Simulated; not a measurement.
# BaCS3 (built on the sites of a database entry of BaCO3): a soft mode frozen in

Which phase does BaCS3 (built on the sites of a database entry of BaCO3) fall into along its unstable mode, and how much energy does it gain?

Program: an electronic-structure code. Level of theory: DFT PBEsol, scalar-relativistic, plane waves, PAW. Results are calculated unless marked as measured.

This is a report of a sequence of runs, with most program output left out.

The structure was built from a prototype and need not be the compound's stable phase.

## (1) Set-up

The structure is trigonal, space group R3m (No. 160). The conventional cell has a = 6.478 Å, b = 6.478 Å, c = 9.141 Å, α = 90.00°, β = 90.00°, γ = 120.00°. Ba has 4 C at 3.16 to 3.74 Å and 12 S at 3.24 to 3.63 Å nearest. C has 6 S at 1.71 to 3.60 Å and 4 Ba at 3.16 to 3.74 Å nearest. Nearest to S lie 2 C at 1.71 to 3.60 Å and 4 Ba at 3.24 to 3.63 Å. Farther neighbours and most contacts between anions are not listed.

## (2) Phonons on a q mesh

The cell comes from relaxations at this level that are not shown. Stability and thermal properties need the whole zone. Linear response on a 2×2×2 q mesh gives force constants as far as a supercell of that size would, and the tensors from the zone-centre run are typed in so that the long-range dipole term is interpolated apart.

Contents of input.yaml:

```yaml
crystal:
  lattice:
    - [3.2391003176, 1.8700954403, 3.0470884048]
    - [-3.2391003176, 1.8700954403, 3.0470884048]
    - [0.0, -3.7401908806, 3.0470884048]
  atoms:
    - { symbol: Ba, position: [0.1057154144, 0.1057154144, 0.1057154144] }
    - { symbol: C, position: [0.4513926755, 0.4513926755, 0.4513926755] }
    - { symbol: S, position: [0.1386536028, 0.5961196436, 0.5961196436] }
    - { symbol: S, position: [0.5961196436, 0.1386536028, 0.5961196436] }
    - { symbol: S, position: [0.5961196436, 0.5961196436, 0.1386536028] }
kpoints:
  mp_grid: { grid: [6, 6, 6] }
hamiltonian:
  xc: pbesol
scf:
  occupations: { method: fixed }
output:
  eigenvalues: true
phonons:
  method: dfpt
  qmesh: [2, 2, 2]
  temperatures: { t_max: 1000, t_step: 50 }
  qpath:
    path:
      - [[0.0, 0.0, 0.0], [0.5, 0.5, 0.5], [0.58222208, 0.41777792, 0.5]]
      - [[0.5, -0.41777792, 0.41777792], [0.5, 0.0, 0.0], [0.0, 0.0, 0.0], [0.45888896, -0.45888896, 0.0]]
      - [[0.54111104, 0.0, 0.45888896], [0.5, 0.0, 0.5], [0.0, 0.0, 0.0]]
    npoints: 10
  non_analytic_term:
    high_frequency_dielectric_tensor: [[7.0137, 0.0, 0.0], [0.0, 7.0137, 0.0], [0.0, 0.0, 4.5434]]
    born_effective_charges:
      - { species: Ba, tensor: [[3.0521, 0.0, 0.0], [0.0, 3.0521, 0.0], [0.0, 0.0, 2.6794]] }
      - { species: C, tensor: [[2.8407, 0.0, 0.0], [0.0, 2.8407, 0.0], [0.0, 0.0, -0.963]] }
      - { species: S, tensor: [[-2.3214, -0.6186, 0.1614], [-0.6186, -1.6071, 0.0932], [0.2456, 0.1418, -0.5721]] }
      - { species: S, tensor: [[-2.3214, 0.6186, -0.1614], [0.6186, -1.6071, 0.0932], [-0.2456, 0.1418, -0.5721]] }
      - { species: S, tensor: [[-1.25, 0.0, 0.0], [0.0, -2.6786, -0.1863], [0.0, -0.2836, -0.5721]] }
    source: "zone-centre run at this cell"
```

On the command line:

```
$ dft run input.yaml --threads 8 --pin off --max-ram 14336MiB --backend cpu --events-out ev --progress --plain --runs-dir out
```

Wall time 2.3 min (8 threads of Arm Neoverse N1, shared host); peak memory 1.1 GiB.

Numbers from this step:

```
gap on the k-mesh                                       : 0.6910 eV
volume per atom                                         : 22.15 Å³
sum-rule residual before enforcement                    : 1.95e-5 eV/Å²
lowest frequency on the path                            : -54.93 cm⁻¹
point group                                             : 3m
highest frequency on the path or at a solved wavevector : 942.6 cm⁻¹
highest optical mode at the zone centre (no LO-TO term) : 906.2 cm⁻¹
lowest optical zone-centre mode                         : 54.47 cm⁻¹
lowest mode on the q mesh (acoustic modes at Γ apart)   : -54.93 cm⁻¹
```

Frequencies (cm⁻¹) solved at each irreducible wavevector; negative means imaginary. Frequencies by wavevector, by row:

| q in reciprocal lattice units | star | mode 1 | mode 2 | mode 3 | mode 4 | mode 13 | mode 14 | mode 15 |
| --- | --- | --- | --- | --- | --- | --- | --- | --- |
| 0 0 0 | 1 | 0 | 0 | 0 | 54.5 | 524.5 | 906.2 | 906.2 |
| 0 0 -0.5 | 3 | 41.1 | 41.4 | 77.3 | 91.6 | 518.5 | 891.9 | 934.2 |
| 0 -0.5 -0.5 | 3 | 35.2 | 47.3 | 67.3 | 83.1 | 517.4 | 921.5 | 923.2 |
| -0.5 -0.5 -0.5 | 1 | -54.9 | -54.9 | 49 | 80 | 522.6 | 942.6 | 942.6 |

Interpolated from a 2×2×2 q mesh, with the LO-TO term (at Γ the limit along the path; where Γ stands inside the path, tables give the limit on arrival). Phonon branches along the path, in cm⁻¹:

| point | branch 1 | branch 2 | branch 3 | branch 4 | branch 12 | branch 13 | branch 14 | branch 15 |
| --- | --- | --- | --- | --- | --- | --- | --- | --- |
| Γ | 0 | 0 | 0 | 108 | 492 | 528 | 906 | 906 |
| halfway | 29 | 29 | 58 | 94 | 494 | 526 | 923 | 923 |
| T | -55 | -55 | 49 | 80 | 498 | 523 | 943 | 943 |
| halfway | -54 | -51 | 49 | 80 | 498 | 522 | 942 | 942 |
| H2 | -51 | -40 | 49 | 80 | 497 | 522 | 939 | 940 |
| jump to H0 | -51 | -40 | 49 | 80 | 497 | 522 | 939 | 940 |
| halfway | 42 | 53 | 71 | 84 | 488 | 517 | 915 | 925 |
| L | 41 | 41 | 77 | 92 | 486 | 518 | 892 | 934 |
| halfway | 27 | 32 | 66 | 72 | 488 | 522 | 899 | 934 |
| Γ | 0 | 0 | 0 | 64 | 490 | 525 | 906 | 934 |
| halfway | 21 | 54 | 68 | 77 | 486 | 519 | 901 | 930 |
| S0 | 36 | 48 | 69 | 83 | 489 | 517 | 920 | 924 |
| jump to S2 | 36 | 48 | 69 | 83 | 489 | 517 | 920 | 924 |
| halfway | 36 | 48 | 68 | 83 | 489 | 517 | 921 | 923 |
| F | 35 | 47 | 67 | 83 | 489 | 517 | 922 | 923 |
| halfway | 43 | 43 | 67 | 89 | 490 | 522 | 914 | 921 |
| Γ | 0 | 0 | 0 | 77 | 490 | 526 | 906 | 924 |

Symmetry leaves 4 wavevectors to solve. The lowest mode among them, the acoustic zeros apart, lies at q = (-0.5, -0.5, -0.5) and is imaginary, 54.9i cm⁻¹, so the energy falls along it.

## (3) The mode frozen in, largest atomic shift 0 Å

The mode followed lies at q = (-0.5, -0.5, -0.5) with frequency 54.9i cm⁻¹ and is 2-fold degenerate, the softest among the wavevectors solved. At small amplitude the distorted cell has space group no. 1 by a symmetry search on the positions. The undistorted cell that holds it gives the zero of energy on the same k mesh.

System of this step: BaCS3 (built on the sites of a database entry of BaCO3). Symmetry: R3m, No. 160, trigonal system. Conventional cell: a = 6.478 Å, b = 6.478 Å, c = 9.141 Å, α = 90.00°, β = 90.00°, γ = 120.00°. Nearest to Ba lie 4 C at 3.16 to 3.74 Å and 12 S at 3.24 to 3.63 Å. Nearest to C lie 6 S at 1.71 to 3.60 Å and 4 Ba at 3.16 to 3.74 Å. Nearest to S lie 2 C at 1.71 to 3.60 Å and 4 Ba at 3.24 to 3.63 Å. Farther neighbours and most contacts between anions are not listed.

Contents of input.yaml:

```yaml
crystal:
  lattice:
    - [6.4782006351, 0.0, 0.0]
    - [3.2391003176, 5.6102863208, 0.0]
    - [0.0, 3.7401908806, 6.0941768097]
  atoms:
    - { symbol: Ba, position: [0.0528577072, 0.8942845856, 0.1585731216] }
    - { symbol: Ba, position: [0.5528577072, 0.8942845856, 0.6585731216] }
    - { symbol: C, position: [0.2256963377, 0.5486073245, 0.6770890132] }
    - { symbol: C, position: [0.7256963377, 0.5486073245, 0.1770890132] }
    - { symbol: S, position: [0.0693268014, 0.4038803564, 0.665446445] }
    - { symbol: S, position: [0.5693268014, 0.4038803564, 0.165446445] }
    - { symbol: S, position: [0.5267928422, 0.4038803564, 0.665446445] }
    - { symbol: S, position: [0.0267928422, 0.4038803564, 0.165446445] }
    - { symbol: S, position: [0.0693268014, 0.8613463972, 0.665446445] }
    - { symbol: S, position: [0.5693268014, 0.8613463972, 0.165446445] }
kpoints:
  mp_grid: { grid: [6, 6, 6] }
hamiltonian:
  xc: pbesol
scf:
  occupations: { method: gaussian, width: 0.02 }
output:
  forces: true
  stress: true
  eigenvalues: true
```

Run time: 6.1 s. Hardware: 8 threads; peak memory 0.85 GiB.

This step gave:

```yaml
pressure: -0.001967 GPa
gap_on_the_k_mesh: 0.6912 eV
energy_from_the_undistorted_cell: 0 meV/atom
```

At this level the gap is 0.69 eV on the k-mesh of the self-consistent run, which can miss the band edges.

## (4) The mode frozen in, largest atomic shift 0.32 Å

The atoms are moved along the unstable eigenvector, the largest shift by 0.32 Å, with the cell fixed.

Contents of input.yaml:

```yaml
crystal:
  lattice:
    - [6.4782006351, 0.0, 0.0]
    - [3.2391003176, 5.6102863208, 0.0]
    - [0.0, 3.7401908806, 6.0941768097]
  atoms:
    - { symbol: Ba, position: [0.0308337361, 0.9062988393, 0.1585731216] }
    - { symbol: Ba, position: [0.5748816783, 0.882270332, 0.6585731216] }
    - { symbol: C, position: [0.2592323578, 0.5303131555, 0.6770890132] }
    - { symbol: C, position: [0.6921603176, 0.5669014936, 0.1770890132] }
    - { symbol: S, position: [0.0944492015, 0.4007737826, 0.6464584125] }
    - { symbol: S, position: [0.5442044013, 0.4069869302, 0.1844344775] }
    - { symbol: S, position: [0.5752333625, 0.3573804793, 0.7072250346] }
    - { symbol: S, position: [-0.0216476781, 0.4503802335, 0.1236678554] }
    - { symbol: S, position: [0.0933620508, 0.8577122604, 0.6426558879] }
    - { symbol: S, position: [0.5452915519, 0.8649805341, 0.1882370021] }
kpoints:
  mp_grid: { grid: [6, 6, 6] }
hamiltonian:
  xc: pbesol
scf:
  occupations: { method: gaussian, width: 0.02 }
output:
  forces: true
  stress: true
  eigenvalues: true
```

Wall time 24 s (8 threads); peak memory 1.2 GiB; 3.1 min of CPU time.

Numbers from this step:

| Property | Result |
| --- | --- |
| pressure | -0.3180 GPa |
| gap on the k-mesh | 0.9966 eV |
| energy from the undistorted cell | -4.37 meV/atom |

The energy, extrapolated to zero smearing, is -4.37 meV/atom against the undistorted cell.

The run ends at a pressure of -0.32 GPa, with forces up to 0.42 eV/Å.

## (5) Energy along the mode, all amplitudes (two of the runs are shown above)

An imaginary frequency means negative curvature, so the energy should fall and then rise again as anharmonic terms take over.

This step gave:

```yaml
depth_at_the_lowest_point_sampled: 4.37 meV/atom
largest_atomic_shift_at_that_point: 0.32 Å
```

Energy from the parent against largest atomic shift:

| largest atomic shift (Å) | energy from the parent (meV/atom) |
| --- | --- |
| 0.000 | 0 |
| 0.040 | -0.152 |
| 0.080 | -0.591 |
| 0.140 | -1.67 |
| 0.220 | -3.40 |
| 0.320 | -4.37 |
| 0.450 | 1.31 |
| 0.600 | 29.1 |

Displacement at unit largest shift by atom:

| atom | x (Å) | y (Å) | z (Å) | size |
| --- | --- | --- | --- | --- |
| Ba1 | -0.32 | 0.21 | 0.00 | 0.39 |
| Ba2 | 0.32 | -0.21 | 0.00 | 0.39 |
| C3 | 0.49 | -0.32 | 0.00 | 0.59 |
| C4 | -0.49 | 0.32 | 0.00 | 0.59 |
| S5 | 0.48 | -0.28 | -0.36 | 0.66 |
| S6 | -0.48 | 0.28 | 0.36 | 0.66 |
| S7 | 0.51 | -0.33 | 0.80 | 1.00 |
| S8 | -0.51 | 0.33 | -0.80 | 1.00 |
| S9 | 0.45 | -0.33 | -0.43 | 0.71 |
| S10 | -0.45 | 0.33 | 0.43 | 0.71 |

The lowest of the steps tried is at 0.32 Å, 4.37 meV/atom below the parent; the bottom of the well need not coincide with a step.

## (6) Relaxing from the distorted cell

Starting from the lowest point found, all atoms and the cell are let go, so that strain and other modes of the same symmetry can join in.

Edit input.yaml of step 4 so:

```diff
@@ -21,3 +21,3 @@
 scf:
-  occupations: { method: gaussian, width: 0.02 }
+  occupations: { method: fixed }
 output:
@@ -26 +26,6 @@
   eigenvalues: true
+relax:
+  adjacent_minimum: "off"
+  f_tol: 0.002
+  max_steps: 120
+  cell: { stress_tol: 0.03 }
```

It took 8.5 min on 8 threads; peak memory 1.4 GiB.

The steps of the relaxation:

| step | energy less that of the first step (eV) | largest force component (eV/Å) | pressure (GPa) | volume (Å³) |
| --- | --- | --- | --- | --- |
| 1 | 0.0000 | 0.3603 | -0.32 | 221.49 |
| 2 | -0.0317 | 0.3447 | -0.44 | 225.35 |
| 3 | 0.0340 | 1.0631 | -0.47 | 226.46 |
| 4 | -0.0528 | 0.2394 | -0.29 | 225.35 |
| 5 | -0.0728 | 0.1191 | -0.01 | 226.63 |
| 6 | -0.0753 | 0.0721 | 0.04 | 226.37 |
| 7 | -0.0904 | 0.0426 | -0.04 | 226.18 |
| 8 | -0.0926 | 0.1129 | -0.06 | 225.18 |
| 9 | -0.1004 | 0.0225 | -0.04 | 225.27 |
| 10 | -0.1014 | 0.0066 | -0.01 | 224.91 |
| 11 | -0.1011 | 0.0500 | 0.00 | 224.67 |
| 12 | -0.1015 | 0.0016 | 0.00 | 224.81 |
| 13 | -0.1015 | 0.0063 | 0.00 | 224.76 |
| 14 | -0.1015 | 0.0004 | 0.00 | 224.77 |
| 15* | -0.1068 | 0.0005 | 0.03 | 224.77 |
| 16 | -0.1070 | 0.0055 | 0.02 | 224.89 |
| 17 | -0.1070 | 0.0054 | 0.00 | 224.97 |
| 18 | -0.1070 | 0.0008 | 0.00 | 224.99 |
| 19* | -0.1071 | 0.0008 | 0.00 | 224.99 |

Relaxation steps marked * repeat the geometry before them on a plane-wave basis chosen anew for their cell, so energy and pressure can jump there. Relaxation steps 3, 11 were tried and not accepted.

| cell as run | before | after | change |
| --- | --- | --- | --- |
| a (Å) | 6.478 | 6.438 | -0.6 % |
| b (Å) | 6.478 | 6.438 | -0.6 % |
| c (Å) | 7.150 | 7.515 | +5.1 % |
| α (°) | 63.06 | 58.54 | -7.2 % |
| β (°) | 90.00 | 84.95 | -5.6 % |
| γ (°) | 60.00 | 60.43 | +0.7 % |
| volume (Å³/atom) | 22.15 | 22.50 | +1.6 % |

The atoms that moved most (Å, as changes of fractional coordinates times the final cell):

| atom | dx | dy | dz | length |
| --- | --- | --- | --- | --- |
| S10 | -0.031 | 0.121 | 0.235 | 0.266 |
| S9 | 0.063 | -0.183 | -0.170 | 0.258 |
| S8 | 0.022 | 0.222 | -0.041 | 0.226 |
| S6 | -0.016 | 0.157 | -0.162 | 0.226 |
| S7 | -0.060 | -0.163 | 0.105 | 0.203 |
| S5 | -0.010 | -0.172 | 0.065 | 0.184 |
| C4 | 0.001 | 0.169 | -0.002 | 0.169 |
| C3 | 0.000 | -0.168 | -0.013 | 0.169 |

The relaxed structure:

```xyz
10
Lattice="6.4283 -0.0298 0.3603 3.1884 5.5820 0.3603 0.3217 3.9269 6.3991" Properties=species:S:1:pos:R:3 pbc="T T T"
Ba    3.1265    5.8483    1.3477
Ba    6.7631    7.3438    4.7274
C     3.5754    5.4434    4.6038
C     6.3151    4.0081    1.5844
S     2.0829    4.6007    4.3803
S     4.8391    3.1369    1.3609
S     5.0052    4.5923    4.9669
S     1.3582    3.2220    0.9051
S     3.6045    7.1255    4.2848
S     6.2929    5.6719    1.9475
```

This step gave:

* pressure: 0.002028 GPa
* gap on the k-mesh: 1.364 eV
* volume per atom: 22.50 Å³

The distorted start has space group P1; the relaxation ends in Cc.

## (7) The phases reached

The phases reached along the modes that were followed are set side by side.

Energies are those of the first relaxation, on the mesh of the frozen mode; space group, volume and gap are those of the last relaxation. Phases, by row:

| mode frozen in | space group | energy from parent (meV/atom) | volume (Å³/atom) | gap on mesh (eV) | lowest zone-centre optical mode (cm⁻¹) | largest shift (Å) |
| --- | --- | --- | --- | --- | --- | --- |
| parent | R3m | 0 | 22.15 | 0.691 | – | – |
| q = (-0.5, -0.5, -0.5), 55i cm⁻¹ | Cm | -12.49 | 22.85 | 1.303 | – | 0.474 |
| q = (-0.5, -0.5, -0.5), 55i cm⁻¹ | Cc | -15.08 | 22.5 | 1.365 | – | 0.47 |
| q = (-0.5, -0.5, -0.5), 55i cm⁻¹ | Cc | -15.08 | 22.5 | 1.364 | – | 0.47 |

## (8) What came out

- unstable mode of the parent: q = (-0.5, -0.5, -0.5), 55i cm⁻¹
- depth at the lowest point sampled: 4.37 meV/atom
- largest atomic shift at that point: 0.32 Å
- space group reached (within 0.01 Å): Cc
- energy gained over the parent (first relaxation, on the mesh of the frozen mode): 15.1 meV/atom
- volume per atom, phase reached: 22.5 Å³
- gap on the k-mesh, phase reached: 1.36 eV

In words: Along this mode the structure falls into Cc, 15.1 meV/atom below the parent. At the parent's cell the well is 4.37 meV/atom deep on the steps tried, with its lowest point at a shift of 0.32 Å. Relaxing atoms and cell changes the gain by +10.71 meV/atom against the lowest step (energies at zero smearing). Most of the total comes from this relaxation. The modes of the phase reached were not computed on this path. Of the 3 patterns followed to their end from this parent, this one reaches the lowest energy. Each path keeps the symmetry of its pattern, so a lower phase may lie along a pattern not tried. The program warns that the interpolation holds no quadrupole term, so branches close to Γ can be off in this crystal. Spin-orbit coupling is left out, which can matter for the heavy elements here. The starting cell was built on a prototype and not taken from a measurement, so the phase need not exist.

[Logs are printed without paths, hosts, clocks, repeated set-up lines and the standing remarks that a program may print on its own settings, such as how far it seeks lower states.]

[Hosts, paths, dates, database ids (printed as entryN), source tags and the programs' standing remarks are cut or masked in the printed files.]
